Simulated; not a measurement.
# From HSE06 to G0W0: Ge2WN4 (MoSi2N4-type monolayer), part 2 of 2

Aim: the quasiparticle gap of Ge2WN4 (MoSi2N4-type monolayer), starting from HSE06.

HSE06, then G0W0 on it, plane waves, PAW. Known limits of the many-body steps: not at the basis limit; coarse mesh for a sheet; no spin-orbit coupling.

So far. Step 2 (The starting point: HSE06): The gap is indirect, with the least direct gap 0.66 eV higher.

In doubt: masses and optical values from hybrid runs of this build are listed as unsure, which bears on the screening that GW takes from such a start.

## Step 3: G0W0 on the 6×6×1 mesh

G0W0 replaces the xc potential by the self-energy, built once from these orbitals. Only a window of levels is corrected, while the sums run over the empty bands that the input names. This step takes PAW set soft_1 files.

This step: G0W0 on HSE06, plane waves, PAW; PAW set soft_1.

Contents of input.yaml:

```yaml
crystal:
  lattice:
    - [3.0225679901, 0.0, 0.0]
    - [-1.511283995, 2.6176206641, 0.0]
    - [0.0, 0.0, 38.0]
  atoms:
    - { symbol: W, position: [0.0, 0.0, 0.5] }
    - { symbol: "N", position: [0.3333333333, 0.6666666667, 0.5320268673] }
    - { symbol: "N", position: [0.3333333333, 0.6666666667, 0.4679731327] }
    - { symbol: Ge, position: [0.3333333333, 0.6666666667, 0.5814330809] }
    - { symbol: Ge, position: [0.3333333333, 0.6666666667, 0.4185669191] }
    - { symbol: "N", position: [0.6666666667, 0.3333333333, 0.5976206751] }
    - { symbol: "N", position: [0.6666666667, 0.3333333333, 0.4023793249] }
  periodic: [true, true, false]
kpoints:
  mp_grid: { grid: [6, 6, 1] }
hamiltonian:
  xc: hse06
  pseudopotentials: { kind: paw, paw: { folder: soft_1 } }
scf:
  occupations: { method: fixed }
gw:
  n_empty_bands: 166
  ecut_chi: 39.0
  qp_bands: [v2, c2]
  qp_kpoints: band_edges
  screening: { model: contour_deformation }
```

On the command line:

```
$ dft run input.yaml --threads 4 --pin off --max-ram 17510MiB --backend cpu --events-out ev --progress --plain --runs-dir out
```

Numbers of over 12 decimals in the logs are rounded to 6 here.

The log of the run:

```text
[...]
Crystal: 7 atoms, lattice volume = 300.654 Å³
Basis set: ecut = 420 eV, 5767 PW (Γ)
Bands: 38, of which v1, the nominal top of the filled ones, is band 31 counted from 1 (30 counted from 0)
Symmetry: 12 space group operations
[...]
k-points: 7 of 36 (time reversal used)
[...]
SCF iter   9: F=-20513.397706 eV  HF=-20513.397858 eV  |F-HF|=1.52e-4  |Δ(HF+E_count)|=   5.33e-5  Δρ=1.97e-4  dr2=1.74e-4  ethr=6.02e-7  ⟨swp⟩=2.9  Hψ=602  notcnv=0  defer=1
SCF 1 stopped early in 9 iterations: F = -20513.397706 eV  dr2 = 1.74e-4
[...]
Frozen-core exchange: fock
SCF iter   1: F=—  HF=-20515.662456 eV  |F-HF|=—  |Δ(HF+E_count)|=         —  Δρ=5.87e-3  dr2=7.68e-2  ethr=2.80e-6  ⟨swp⟩=10.6  Hψ=1479  notcnv=0
[...]
SCF iter   8: F=-20515.649708 eV  HF=-20515.649708 eV  |F-HF|=2.26e-7  |Δ(HF+E_count)|=   9.63e-6  Δρ=7.76e-6  dr2=8.75e-6  ethr=5.51e-8  ⟨swp⟩=3.0  Hψ=700  notcnv=0
SCF 2 stopped early in 8 iterations: F = -20515.649708 eV  dr2 = 8.75e-6
[...]
hybrid outer 1: dexx = +2.761e-2 eV, tail = 1.54e-4 eV
[...]
Frozen-core exchange: fock
SCF iter   1: F=—  HF=-20515.649634 eV  |F-HF|=—  |Δ(HF+E_count)|=         —  Δρ=3.83e-5  dr2=1.91e-6  ethr=1.24e-6  ⟨swp⟩=4.1  Hψ=627  notcnv=0
[...]
SCF iter   5: F=-20515.649636 eV  HF=-20515.649636 eV  |F-HF|=2.03e-8  |Δ(HF+E_count)|=   9.11e-7  Δρ=3.63e-6  dr2=2.87e-8  ethr=1.83e-11  ⟨swp⟩=6.7  Hψ=1103  notcnv=0  defer=10
SCF 3 converged in 5 iterations: F = -20515.649636 eV  dr2 = 2.87e-8
[...]
NSCF: frozen V_eff on 7 k-points
Exchange-term sweep: 0 of 7 (spin, k) points
Exchange-term sweep: 1 of 7 (spin, k) points
Exchange-term sweep: 2 of 7 (spin, k) points
Exchange-term sweep: 3 of 7 (spin, k) points
Exchange-term sweep: 4 of 7 (spin, k) points
Exchange-term sweep: 5 of 7 (spin, k) points
Exchange-term sweep: 6 of 7 (spin, k) points
Exchange-term sweep: 7 of 7 (spin, k) points
G₀W₀ screening: q 1/7
[... further progress lines ...]
[...]
Free energy (F): -20515.649636 eV
Frozen-core exchange: fock
[...]
Internal energy: -20515.649636 eV  (E = F + TS)
E sigma→0 (E₀):  -20515.649636 eV
Fermi energy:    -5.678548 eV
[...]
--- Band table (eV; the first three rows and the last of 7) ---
  k-point 0: bands = [... 27 lower, -9.0116, -9.0116, -8.3331, -5.6785, -3.0714, -2.9729, -2.0387]
  k-point 1: bands = [... 27 lower, -9.6006, -9.4669, -8.2753, -6.2449, -2.9035, -2.2825, -2.1053]
  k-point 2: bands = [... 27 lower, -9.6453, -9.3090, -8.5317, -7.2348, -2.4018, -2.1814, -1.9916]
  k-point 6: bands = [... 27 lower, -9.5302, -9.1539, -8.9525, -6.3404, -4.0404, -1.2075, -0.2018]
  the weakly bound empty levels are not read free of the cell's end (exact_exchange)
  guard bands above this table: 4 of the run's 38 bands. The solve was not asked for them (output.publish_guard_bands: true or output.eigenvalues: true publishes all)
--- G₀W₀: contour deformation, 6 samples at zero and on the imaginary axis and 2 off it, 36 q-points, 166 empty bands' worth ---
  eigenvalues of the whole cell's RPA ε∞ on this k-mesh (on a slab, of 1 + 4πα/V) = 1.2042, 2.9272, 2.9272; static W/v taken at q = 0 is 0.504424
  gw.qp_kpoints: band_edges: 6 of 7 stored k-points solved, in 1 pass; an edge of the gap read off the rows below is read off those points alone
    valence top: of the k-points left out ik 4 came nearest to being solved in a further pass, in band 31 (counted from 1, as in the quasiparticle table): it holds the edge there only if its correction is more favourable than any solved in that band by at least 1.448 eV; those differ by 0.097 eV
    conduction bottom: of the k-points left out ik 4 came nearest to being solved in a further pass, in band 32 (counted from 1, as in the quasiparticle table): it holds the edge there only if its correction is more favourable than any solved in that band by at least 1.205 eV; those differ by 0.293 eV
    ik  band        ε_KS         Σx   Σc(E_QP)       V_xc       Z   E_QP_lin       E_QP  E_QP is
     0    30     -8.3331   -21.4634     3.2799   -18.6268  0.7935    -7.8886    -7.8898  root
     0    31     -5.6785   -19.9002     1.0339   -19.3973  0.7931    -5.1507    -5.1475  root
     0    32     -3.0714   -12.1742    -3.3486   -16.5064  0.8087    -2.0693    -2.0878  root
     0    33     -2.9729   -11.6680    -3.4508   -16.1407  0.8128    -1.9293    -1.9510  root
     1    30     -8.2753   -21.9262     3.3546   -19.0964  0.7834    -7.7550    -7.7506  root
     1    31     -6.2449   -20.4139     1.5220   -19.4012  0.7855    -5.7391    -5.7356  root
     1    32     -2.9035   -12.8031    -3.3499   -17.1161  0.8012    -1.9210    -1.9404  root
     1    33     -2.2825   -12.2764    -3.8519   -17.0290  0.7997    -1.3635    -1.3818  root
     2    30     -8.5317   -21.8233     3.5025   -18.7847  0.7788    -8.0714    -8.0678  root
     2    31     -7.2348   -19.7198     1.7565   -18.4092  0.7789    -6.7922    -6.7889  root
     2    32     -2.4018   -13.9719    -3.5319   -18.4569  0.7892    -1.4269    -1.4487  root
     2    33     -2.1814   -10.1780    -3.8029   -14.7684  0.8091    -1.3815    -1.3940  root
     3    30     -8.5054   -21.7859     3.6086   -18.6136  0.7773    -8.0724    -8.0691  root
     3    31     -7.1298   -19.5575     1.7397   -18.2515  0.7848    -6.6990    -6.6961  root
     3    32     -2.6980    -9.3500    -3.7098   -13.7704  0.8166    -1.9780    -1.9874  root
     3    33     -2.1897    -9.6202    -3.7198   -14.1630  0.8138    -1.3525    -1.3669  root
     5    30     -8.7100   -21.8336     3.6162   -18.6573  0.7765    -8.2732    -8.2701  root
     5    31     -7.0444   -20.0348     1.5797   -18.9473  0.7822    -6.5559    -6.5522  root
     5    32     -2.8108   -16.4338    -3.2501   -20.6764  0.7803    -1.7952    -1.8184  root
     5    33     -1.4396   -15.2399    -4.1249   -20.2850  0.7724    -0.4959    -0.5194  root
     6    30     -8.9525   -21.4121     3.6376   -18.0709  0.7731    -8.6569    -8.6562  root
     6    31     -6.3404   -20.1124     1.1167   -19.5182  0.7899    -5.8212    -5.8179  root
     6    32     -4.0404   -16.4371    -2.6276   -20.0682  0.7880    -3.0166    -3.0369  root
     6    33     -1.2075   -14.5724    -4.1340   -19.6518  0.7781    -0.2379    -0.2622  root
```

Run time: 4.3 min. Hardware: 4 threads of Arm Neoverse V1, shared host; peak memory 6.4 GiB; 16 min of CPU time.

This step gave:

| Item | Value |
| --- | --- |
| bands summed | 197 |
| plane waves in the screening matrix | 189 |
| q-points in the mesh | 36 |
| G0W0 gap on the mesh | 2.111 eV |
| k of the valence top | 0, 0, 0 |
| k of the conduction bottom | 0.3333, 0.3333, 0 |
| starting gap on the mesh | 1.638 eV |
| Z at the valence top | 0.7931 |
| Z at the conduction bottom | 0.7880 |
| least direct G0W0 gap on the computed points | 2.781 eV |

The gap on the mesh goes from 1.64 eV to 2.11 eV, a correction of +0.47 eV. Between the two edge states, bare exchange in place of the xc potential would open the gap by 4.13 eV, and correlation takes back 3.66 eV.

Limits: finite bands, cutoff and mesh; coarse mesh for a sheet; no spin-orbit coupling. v1 is the top filled band, c1 the lowest empty one. The levels before and after the correction (eV, zero at the valence-band top of each column):

|  | conduction bottom | valence top |
| --- | --- | --- |
| HSE06 | 1.64 | 0.00 |
| G0W0 | 2.11 | 0.00 |

|  | level | occupation | energy (eV) |
| --- | --- | --- | --- |
| HSE06 | Γ v2 | 2 | -2.655 |
| HSE06 | Γ v1 | 2 | 0.000 |
| HSE06 | Γ c1 | 0 | 2.607 |
| HSE06 | Γ c2 | 0 | 2.706 |
| HSE06 | (0.333 0.333 0) v2 | 2 | -3.274 |
| HSE06 | (0.333 0.333 0) v1 | 2 | -0.662 |
| HSE06 | (0.333 0.333 0) c1 | 0 | 1.638 |
| HSE06 | (0.333 0.333 0) c2 | 0 | 4.471 |
| G0W0 | Γ v2 | 2 | -2.742 |
| G0W0 | Γ v1 | 2 | 0.000 |
| G0W0 | Γ c1 | 0 | 3.060 |
| G0W0 | Γ c2 | 0 | 3.197 |
| G0W0 | (0.333 0.333 0) v2 | 2 | -3.509 |
| G0W0 | (0.333 0.333 0) v1 | 2 | -0.670 |
| G0W0 | (0.333 0.333 0) c1 | 0 | 2.111 |
| G0W0 | (0.333 0.333 0) c2 | 0 | 4.885 |

How the two edges are built up, in eV (the quasiparticle level is the starting level plus Σx plus Σc less Vxc):

| run | edge | start | Σx | Σc | Vxc | Z | QP |
| --- | --- | --- | --- | --- | --- | --- | --- |
| G0W0 | valence top | -5.68 | -19.90 | 1.03 | -19.40 | 0.79 | -5.15 |
| G0W0 | conduction bottom | -4.04 | -16.44 | -2.63 | -20.07 | 0.79 | -3.04 |

For a hybrid start, Vxc holds its share of exact exchange.

## Step 4: Outcome

| Property | Result |
| --- | --- |
| HSE06 gap | 1.64 eV, indirect |
| G0W0 gap on the mesh | 2.11 eV, from k = Γ to k = (0.333, 0.333, 0.000) |
| GW settings | 6×6×1 mesh, 166 empty bands, screening to 39 eV, PAW set soft_1 files |
| known limits | not at the basis limit; coarse mesh for a sheet; no spin-orbit coupling |

In words: G0W0 changes the gap by +0.47 eV, from 1.64 eV to 2.11 eV on the mesh: the valence edge shifts by +0.53 eV and the conduction edge by +1.00 eV on the run's own scale; in a sheet such absolute shifts are far from their band limit. Z is 0.79 and 0.79 at the edges, as usual for well-defined quasiparticles. The GW step took 4.3 min, about 2.5 times the 1.7 min of the HSE06 step. Bands and cutoff are finite, so the gap is not at the basis limit. The miss can reach some tenths of an eV and take either sign; the mesh is an error of its own. Mesh or cutoff lie under what a gap needs, so these runs test behaviour and cost; their gaps are not to be quoted. The mesh in the plane is coarse for a sheet; gap and any exciton binding can still move on denser ones. The many-body steps are scalar-relativistic: spin-orbit coupling is not in them.

[Paths, hosts, dates, memory and timing lines, banners, echoed tables and standing remarks are left out of the program output.]

[Logs are printed without paths, hosts, clocks, repeated set-up lines and the standing remarks that a program may print on its own settings, such as how far it seeks lower states.]

[Runs of the session that timed out or met a known fault of the program may be left out.]

[Cells called generated may have been cut or substituted from an entry of the Crystallography Open Database or the Materials Project.]

[Hosts, paths, dates, database ids (printed as entryN), source tags and the programs' standing remarks are cut or masked in the printed files.]
